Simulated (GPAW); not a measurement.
Entries from a set of simulations; values are calculated unless marked as measured.

```cif
data_ir4o
_symmetry_space_group_name_H-M 'P 1'
_symmetry_Int_Tables_number 1
_cell_length_a 2.7153
_cell_length_b 2.7153
_cell_length_c 24.5336
_cell_angle_alpha 90.000
_cell_angle_beta 90.000
_cell_angle_gamma 90.000
_cell_volume 180.88
loop_
_atom_site_label
_atom_site_type_symbol
_atom_site_fract_x
_atom_site_fract_y
_atom_site_fract_z
_atom_site_occupancy
Ir1 Ir 0.50000 0.50000 0.36684 1
Ir2 Ir 0.00000 0.00000 0.44510 1
Ir3 Ir 0.50000 0.50000 0.52537 1
Ir4 Ir 0.00000 0.00000 0.60301 1
O5 O 0.50000 0.50000 0.65064 1
_calc_subject 'Work function of O/Ir(100) at several levels'
_calc_method 'GPAW, PAW setups; slab in vacuum (and 2 further levels or steps)'
_calc_program 'GPAW 26.7.0'
_calc_settings_of_one_run 'mode pw, cutoff 500 eV, PBE, k mesh (12, 12), fermi-dirac smearing, smearing width 0.1 eV, nbands 160, dipole on, probe 6.8 Å'
_calc_cost '10 runs, 1.7 h in all on 1 thread of Arm Neoverse V1, shared host (the runs of this entry)'
_calc_notes 'This run has no spin polarisation, although Ir can carry a moment. The in-plane lattice was kept as typed, which isn’t the functional’s own and leaves some strain; spin-orbit coupling and temperature are left out.'
_calc_work_function_upper_and_lower_face '6.804 and 5.577 eV'
_calc_dipole_along_the_normal '-0.0503 e Å'
```

[Logs are printed without paths, hosts, clocks, repeated set-up lines and the standing remarks that a program may print on its own settings, such as how far it seeks lower states.]

[Hosts, paths, dates, database ids (printed as entryN), source tags and the programs' standing remarks are cut or masked in the printed files.]
